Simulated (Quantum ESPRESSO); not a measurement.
# Simulated XPS, UPS and emission spectra of CsSnI3, part 9 of 17

Wanted: projected DOS of CsSnI3, weighted into photoemission and X-ray emission spectra, at several levels of theory.

Quantum ESPRESSO 7.5; DFT, PBE, plane waves, ultrasoft GBRV pseudopotentials, scalar-relativistic (the session's first sound run).

So far. Step 6 (With spin–orbit coupling: self-consistent run): The run ends at a pressure of 0.80 GPa. Step 10 (With LDA: self-consistent run): The run ends at a pressure of -1.31 GPa.

The database entry behind the starting cell lists a temperature of 500 K, so it need not match the best structure at ambient conditions.

### 11. With LDA: levels for the DOS

Level of this step: DFT, LDA, plane waves, ultrasoft GBRV pseudopotentials, scalar-relativistic (Quantum ESPRESSO).

The levels for the density of states are solved on the fixed potential, without another SCF cycle.

Contents of nscf.in:

```
&control
  calculation = 'nscf'
  prefix = 'pes'
  outdir = './tmp'
  pseudo_dir = './pp'
  verbosity = 'high'
/
&system
  ibrav = 0
  nat = 5
  ntyp = 3
  ecutwfc = 40.0
  ecutrho = 200.0
  occupations = 'smearing'
  nbnd = 36
  smearing = 'fd'
  degauss = 0.00147
/
&electrons
  conv_thr = 3e-08
  mixing_beta = 0.5
  electron_maxstep = 120
  diago_full_acc = .true.
/
ATOMIC_SPECIES
Cs 132.9055 cs_lda_v1.uspp.F.UPF
I 126.9045 i_lda_v1.uspp.F.UPF
Sn 118.7100 sn_lda_v1.4.uspp.F.UPF
CELL_PARAMETERS angstrom
 6.205700000 0.000000000 0.000000000
 0.000000000 6.205700000 0.000000000
 0.000000000 0.000000000 6.205700000
ATOMIC_POSITIONS crystal
Cs 0.000000000 0.000000000 0.000000000
I 0.500000000 0.500000000 0.000000000
I 0.500000000 0.000000000 0.500000000
I 0.000000000 0.500000000 0.500000000
Sn 0.500000000 0.500000000 0.500000000
K_POINTS automatic
6 6 6 0 0 0
```

Command:

```bash
OMP_NUM_THREADS=1 mpirun -n 4 pw.x -nk 4 -in nscf.in > nscf.out
```

The log of the run:

```text
[banner, memory and clock lines left out]
Program PWSCF v.7.5 starts

          URL

     Atomic positions and unit cell read from directory:
     ./tmp/pes.save/

     Message from routine setup:
     using ibrav=0 with symmetry is DISCOURAGED, use correct ibrav instead

     G-vector sticks info

     bravais-lattice index     =            0
     lattice parameter (alat)  =      11.7271  a.u.
     unit-cell volume          =    1612.7570 (a.u.)^3
     number of atoms/cell      =            5
     number of atomic types    =            3
     number of electrons       =        44.00
     number of Kohn-Sham states=           36
     kinetic-energy cutoff     =      40.0000  Ry
     charge density cutoff     =     200.0000  Ry
     Exchange-correlation=  SLA  PZ   NOGX NOGC
                           (   1   1   0   0   0   0   0)

     celldm(1)=  11.727073  celldm(2)=   0.000000  celldm(3)=   0.000000
     celldm(4)=   0.000000  celldm(5)=   0.000000  celldm(6)=   0.000000

     crystal axes: (cart. coord. in units of alat)
               a(1) = (   1.000000   0.000000   0.000000 )
               a(2) = (   0.000000   1.000000   0.000000 )
               a(3) = (   0.000000   0.000000   1.000000 )

     reciprocal axes: (cart. coord. in units 2 pi/alat)
               b(1) = (  1.000000  0.000000  0.000000 )
               b(2) = (  0.000000  1.000000  0.000000 )
               b(3) = (  0.000000  0.000000  1.000000 )

     PseudoPot. # 1 for Cs read from file:
     ./pp/cs_lda_v1.uspp.F.UPF
     Pseudo is Ultrasoft + core correction, Zval =  9.0
     Generated by new atomic code, or converted to UPF format
     Using radial grid of  905 points,  6 beta functions with:
                l(1) =   0
                l(2) =   0
                l(3) =   1
                l(4) =   1
                l(5) =   2
                l(6) =   2
     Q(r) pseudized with  6 coefficients,  rinner =    1.500   1.500   1.500
                                                       1.500   1.500

     PseudoPot. # 2 for I  read from file:
     ./pp/i_lda_v1.uspp.F.UPF
     Pseudo is Ultrasoft + core correction, Zval =  7.0
     Generated by new atomic code, or converted to UPF format
     Using radial grid of  893 points,  6 beta functions with:
                l(1) =   0
                l(2) =   0
                l(3) =   1
                l(4) =   1
                l(5) =   2
                l(6) =   2
     Q(r) pseudized with  8 coefficients,  rinner =    1.500   1.500   1.500
                                                       1.500   1.500

     PseudoPot. # 3 for Sn read from file:
     ./pp/sn_lda_v1.4.uspp.F.UPF
     Pseudo is Ultrasoft + core correction, Zval = 14.0
     Generated by new atomic code, or converted to UPF format
     Using radial grid of  891 points,  6 beta functions with:
                l(1) =   0
                l(2) =   0
                l(3) =   1
                l(4) =   1
                l(5) =   2
                l(6) =   2
     Q(r) pseudized with  8 coefficients,  rinner =    1.350   1.350   1.350
                                                       1.350   1.350

     atomic species   valence    mass     pseudopotential
     Cs                9.00   132.90550     Cs( 1.00)
     I                 7.00   126.90450     I ( 1.00)
     Sn               14.00   118.71000     Sn( 1.00)

     48 Sym. Ops., with inversion, found

                                    s                        frac. trans.

      isym =  1     identity

 cryst.   s( 1) = (     1          0          0      )
                  (     0          1          0      )
                  (     0          0          1      )

 cart.    s( 1) = (  1.0000000  0.0000000  0.0000000 )
                  (  0.0000000  1.0000000  0.0000000 )
                  (  0.0000000  0.0000000  1.0000000 )

      isym =  2     180 deg rotation - cart. axis [0,0,1]

 cryst.   s( 2) = (    -1          0          0      )
                  (     0         -1          0      )
                  (     0          0          1      )

 cart.    s( 2) = ( -1.0000000  0.0000000  0.0000000 )
                  (  0.0000000 -1.0000000  0.0000000 )
                  (  0.0000000  0.0000000  1.0000000 )

      isym =  3     180 deg rotation - cart. axis [0,1,0]

 cryst.   s( 3) = (    -1          0          0      )
                  (     0          1          0      )
                  (     0          0         -1      )

 cart.    s( 3) = ( -1.0000000  0.0000000  0.0000000 )
                  (  0.0000000  1.0000000  0.0000000 )
                  (  0.0000000  0.0000000 -1.0000000 )

      isym =  4     180 deg rotation - cart. axis [1,0,0]

 cryst.   s( 4) = (     1          0          0      )
                  (     0         -1          0      )
                  (     0          0         -1      )

 cart.    s( 4) = (  1.0000000  0.0000000  0.0000000 )
                  (  0.0000000 -1.0000000  0.0000000 )
                  (  0.0000000  0.0000000 -1.0000000 )

      isym =  5     180 deg rotation - cart. axis [1,1,0]

 cryst.   s( 5) = (     0          1          0      )
[...]
cart.    s( 5) = (  0.0000000  1.0000000  0.0000000 )
[...]
isym =  6     180 deg rotation - cart. axis [1,-1,0]

 cryst.   s( 6) = (     0         -1          0      )
[...]
cart.    s( 6) = (  0.0000000 -1.0000000  0.0000000 )
[...]
isym =  7      90 deg rotation - cart. axis [0,0,-1]

 cryst.   s( 7) = (     0         -1          0      )
[...]
cart.    s( 7) = (  0.0000000  1.0000000  0.0000000 )
[...]
isym =  8      90 deg rotation - cart. axis [0,0,1]

 cryst.   s( 8) = (     0          1          0      )
[...]
cart.    s( 8) = (  0.0000000 -1.0000000  0.0000000 )
[...]
isym =  9     180 deg rotation - cart. axis [1,0,1]

 cryst.   s( 9) = (     0          0          1      )
[...]
cart.    s( 9) = (  0.0000000  0.0000000  1.0000000 )
[...]
isym = 10     180 deg rotation - cart. axis [-1,0,1]

 cryst.   s(10) = (     0          0         -1      )
[...]
cart.    s(10) = (  0.0000000  0.0000000 -1.0000000 )
[...]
isym = 11      90 deg rotation - cart. axis [0,1,0]

 cryst.   s(11) = (     0          0         -1      )
[...]
cart.    s(11) = (  0.0000000  0.0000000  1.0000000 )
[...]
isym = 12      90 deg rotation - cart. axis [0,-1,0]

 cryst.   s(12) = (     0          0          1      )
[...]
k(   16) = (   0.1666667  -0.5000000  -0.5000000), wk =   0.0555556
[...]
cryst. coord.
[...]
k(   13) = (   0.1666667   0.1666667  -0.5000000), wk =   0.1111111
        k(   14) = (   0.1666667   0.3333333   0.3333333), wk =   0.2222222
        k(   15) = (   0.1666667   0.3333333  -0.5000000), wk =   0.2222222
        k(   16) = (   0.1666667  -0.5000000  -0.5000000), wk =   0.0555556
        k(   17) = (   0.3333333   0.3333333   0.3333333), wk =   0.0740741
        k(   18) = (   0.3333333   0.3333333  -0.5000000), wk =   0.1111111
        k(   19) = (   0.3333333  -0.5000000  -0.5000000), wk =   0.0555556
        k(   20) = (  -0.5000000  -0.5000000  -0.5000000), wk =   0.0092593

     Dense  grid:    76957 G-vectors     FFT dimensions: (  54,  54,  54)

     Smooth grid:    55179 G-vectors     FFT dimensions: (  48,  48,  48)

     Dynamical RAM for                 wfc:       3.78 MB

     Dynamical RAM for     wfc (w. buffer):       3.78 MB

     Dynamical RAM for           str. fact:       3.52 MB

     Dynamical RAM for           local pot:       0.00 MB

     Dynamical RAM for          nlocal pot:       9.46 MB

     Dynamical RAM for                qrad:       3.41 MB

     Dynamical RAM for          rho,v,vnew:       7.13 MB

     Dynamical RAM for           G-vectors:       4.82 MB

     Dynamical RAM for          h,s,v(r/c):       0.24 MB

     Dynamical RAM for          <psi|beta>:       0.05 MB

     Dynamical RAM for                 psi:       7.57 MB

     Dynamical RAM for                hpsi:       7.57 MB

     Dynamical RAM for                spsi:       7.57 MB

     Dynamical RAM for      wfcinit/wfcrot:       7.60 MB

     Dynamical RAM for           addusdens:      56.36 MB

     Check: negative core charge=   -0.000003

     The potential is recalculated from file :
     ./tmp/pes.save/charge-density

     Starting wfcs are   34 randomized atomic wfcs +    2 random wfcs

     Band Structure Calculation
     Davidson diagonalization with overlap

     Computing kpt #:     1  of     5 on this pool
     c_bands:  1 eigenvalues not converged

     Computing kpt #:     2  of     5 on this pool

     Computing kpt #:     3  of     5 on this pool

     Computing kpt #:     4  of     5 on this pool

     Computing kpt #:     5  of     5 on this pool

     ethr =  6.82E-11,  avg # of iterations = 71.8

     End of band structure calculation

          k = 0.0000 0.0000 0.0000 (  6931 PWs)   bands (ev):

   -18.3335 -18.0544 -18.0544 -18.0299 -18.0299 -18.0299  -9.3978  -8.6766
    -8.6766  -5.0564  -5.0564  -5.0564  -2.4585  -0.7841  -0.7841  -0.7841
     1.6423   1.6423   1.6423   1.8014   1.8014   1.8014   5.8242   6.8589
     6.8589   7.2675   7.2675   7.2675   8.5273   8.5273   8.5273   9.6895
     9.6895   9.6895  11.9760  11.9760

     occupation numbers
     1.0000   1.0000   1.0000   1.0000   1.0000   1.0000   1.0000   1.0000
     1.0000   1.0000   1.0000   1.0000   1.0000   1.0000   1.0000   1.0000
     1.0000   1.0000   1.0000   1.0000   1.0000   1.0000   0.0000   0.0000
     0.0000   0.0000   0.0000   0.0000   0.0000   0.0000   0.0000   0.0000
     0.0000   0.0000   0.0000   0.0000

          k = 0.0000 0.0000 0.1667 (  6871 PWs)   bands (ev):

   -18.3334 -18.0544 -18.0540 -18.0299 -18.0299 -18.0299  -9.3620  -8.7200
    -8.6759  -5.0545  -5.0545  -5.0513  -2.7711  -0.7577  -0.7577  -0.2410
     1.5905   1.5905   1.5956   1.7575   1.7575   1.7637   6.1162   7.0161
     7.0977   7.3606   7.5086   7.5086   7.5648   8.4667   8.4667   9.3396
     9.9388   9.9388  11.1540  11.5876

     occupation numbers
     1.0000   1.0000   1.0000   1.0000   1.0000   1.0000   1.0000   1.0000
     1.0000   1.0000   1.0000   1.0000   1.0000   1.0000   1.0000   1.0000
     1.0000   1.0000   1.0000   1.0000   1.0000   1.0000   0.0000   0.0000
     0.0000   0.0000   0.0000   0.0000   0.0000   0.0000   0.0000   0.0000
     0.0000   0.0000   0.0000   0.0000

          k = 0.0000 0.0000 0.3333 (  6908 PWs)   bands (ev):

[...]
9.9180  10.1146  10.1146  11.0242

     occupation numbers
[...]
0.0000   0.0000   0.0000   0.0000

          k = 0.0000 0.0000-0.5000 (  6920 PWs)   bands (ev):

[...]
9.2287   9.3567   9.3567  10.5098

     occupation numbers
[...]
0.0000   0.0000   0.0000   0.0000

          k = 0.0000 0.1667 0.1667 (  6893 PWs)   bands (ev):

[...]
9.8517  10.0997  10.6304  11.2240

     occupation numbers
[...]
0.0000   0.0000   0.0000   0.0000

          k = 0.0000 0.1667 0.3333 (  6868 PWs)   bands (ev):

[...]
9.4891  10.0753  10.2658  10.8223

     occupation numbers
[...]
0.0000   0.0000   0.0000   0.0000

          k = 0.0000 0.1667-0.5000 (  6888 PWs)   bands (ev):

[...]
9.3119   9.3570   9.7976  10.3996

     occupation numbers
[...]
0.0000   0.0000   0.0000   0.0000

          k = 0.0000 0.3333 0.3333 (  6883 PWs)   bands (ev):

[...]
9.4544  10.1599  10.3258  10.3284

     occupation numbers
[...]
0.0000   0.0000   0.0000   0.0000

          k = 0.0000 0.3333-0.5000 (  6884 PWs)   bands (ev):

[...]
occupation numbers
[...]
k = 0.0000-0.5000-0.5000 (  6872 PWs)   bands (ev):

[...]
occupation numbers
[...]
k = 0.1667 0.1667 0.1667 (  6856 PWs)   bands (ev):

[...]
occupation numbers
[...]
k = 0.1667 0.1667 0.3333 (  6876 PWs)   bands (ev):

[...]
occupation numbers
[...]
k = 0.1667 0.1667-0.5000 (  6882 PWs)   bands (ev):

[...]
occupation numbers
[...]
k = 0.1667 0.3333 0.3333 (  6906 PWs)   bands (ev):

[...]
occupation numbers
[...]
k = 0.1667 0.3333-0.5000 (  6892 PWs)   bands (ev):

[...]
occupation numbers
[...]
k = 0.1667-0.5000-0.5000 (  6928 PWs)   bands (ev):

[...]
occupation numbers
[...]
k = 0.3333 0.3333 0.3333 (  6917 PWs)   bands (ev):

[...]
10.1081  10.1081  10.3377  10.3377

     occupation numbers
[...]
0.0000   0.0000   0.0000   0.0000

          k = 0.3333 0.3333-0.5000 (  6890 PWs)   bands (ev):

[...]
9.9904  10.2314  10.4185  10.6578

     occupation numbers
[...]
0.0000   0.0000   0.0000   0.0000

          k = 0.3333-0.5000-0.5000 (  6912 PWs)   bands (ev):

[...]
10.0427  10.5545  10.6346  10.6601

     occupation numbers
[...]
0.0000   0.0000   0.0000   0.0000

          k =-0.5000-0.5000-0.5000 (  6872 PWs)   bands (ev):

   -18.3324 -18.0522 -18.0522 -18.0302 -18.0302 -18.0302  -8.8967  -8.8967
    -8.8967  -5.0787  -5.0787  -5.0787  -4.6715   0.6734   0.6734   0.6734
     1.4531   1.4531   2.2545   2.2545   2.2545   3.8740   4.1516   4.1516
     4.1516   6.6973   7.8000   7.8000   7.8000   9.0481   9.0481  10.4727
    10.4727  10.4727  10.6782  10.6782

     occupation numbers
     1.0000   1.0000   1.0000   1.0000   1.0000   1.0000   1.0000   1.0000
     1.0000   1.0000   1.0000   1.0000   1.0000   1.0000   1.0000   1.0000
     1.0000   1.0000   1.0000   1.0000   1.0000   0.9983   0.0006   0.0006
     0.0006   0.0000   0.0000   0.0000   0.0000   0.0000   0.0000   0.0000
     0.0000   0.0000   0.0000   0.0000

     the Fermi energy is     4.0017 ev
     (compare with:     4.0018 eV, computed in scf)

     XML data file, pseudopotentials, collected wavefunctions

                                        0.00s GPU  (     423 calls)
```

It took 24 s on 4 MPI ranks of Arm Neoverse V2, shared host.

(Part 9 of 17 ends here.)

[Logs are printed without paths, hosts, clocks, repeated set-up lines and the standing remarks that a program may print on its own settings, such as how far it seeks lower states.]

[Hosts, paths, dates, database ids (printed as entryN), source tags and the programs' standing remarks are cut or masked in the printed files.]

[Maps of the electrostatic potential energy from the unnamed code leave out the sawtooth potential of an applied field or a dipole correction, so their vacuum need not be flat; work functions include it.]

[Peak lists hold at most the 14 tallest peaks of each spectrum; further lines can be left out.]
